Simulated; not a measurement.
Records of electronic-structure calculations.

```json
{"subject": "TaZnAu in the AlB2 type: electron–phonon coupling and resistivity", "lattice_ang": [[4.4584, -0.0, -0.0], [-2.2292, 3.8611, 0.0], [-0.0, 0.0, 2.8893]], "atoms": [["Ta", 0.0, 0.0, 0.0], ["Zn", 0.3333, 0.6667, 0.5], ["Au", 0.6667, 0.3333, 0.5]], "method": "DFT PBE, scalar-relativistic, plane waves, PAW; PAW set soft_1", "program": "unnamed code", "settings_of_one_run": "cutoff 420 eV, 9×9×9 k-mesh, Methfessel-Paxton occupations, smearing width 0.2 eV, 12×12×16 scattering mesh, 3×3×3 q-mesh, PAW set soft 1", "cost": "9 runs, 18 min in all on 4 threads of Intel Xeon Platinum 8488C (Sapphire Rapids), shared host (the runs of this entry)", "notes": "The structure was built from a prototype and need not be the compound’s stable phase. The program’s warnings: phonon interpolation lacks quadrupole term. The resistivity is not converged: the component that moves most changes by 31 % between the two finest meshes at 300 K. No spin–orbit coupling, which matters for Au and Ta. The structure is a hand-built model. At 800 K the mean free path from ρℓ/ρ falls to about 0.80 nm in the direction where it is shortest, a few atomic spacings, where real metals begin to saturate below the Boltzmann values. In the run quoted no mode is imaginary at the wavevectors of the 3×3×3 mesh; wavevectors off that mesh are interpolated. Only scattering by harmonic phonons counts; impurities, grain boundaries and thermal expansion are left out. The structure was built by hand as an ordered model, and its stability against other phases was not tested.", "results": {"run": "PBE, q 3×3×3, k 9×9×9, scattering 12×12×16", "coupling_constant_lambda": "0.840", "log_mean_phonon_energy_omega_log": "10.7 meV", "states_at_the_fermi_level": "1.23 states/eV/spin/cell", "resistivity_at_300_k": "112, 112, 19.7 μΩ cm (xx, yy, zz)", "drude_plasma_energy": "2.79, 2.79, 7.45 eV (xx, yy, zz)", "resistivity_times_mean_free_path": "25.8, 25.8, 4.27 × 10⁻¹⁶ Ω m² (xx, yy, zz)", "change_between_its_two_finest_scattering_meshes": "λ 32 %, resistivity at 300 K 31 %", "time_of_that_run": "11 min"}}
```

[Logs are printed without paths, hosts, clocks, repeated set-up lines and the standing remarks that a program may print on its own settings, such as how far it seeks lower states.]

[Hosts, paths, dates, database ids (printed as entryN), source tags and the programs' standing remarks are cut or masked in the printed files.]
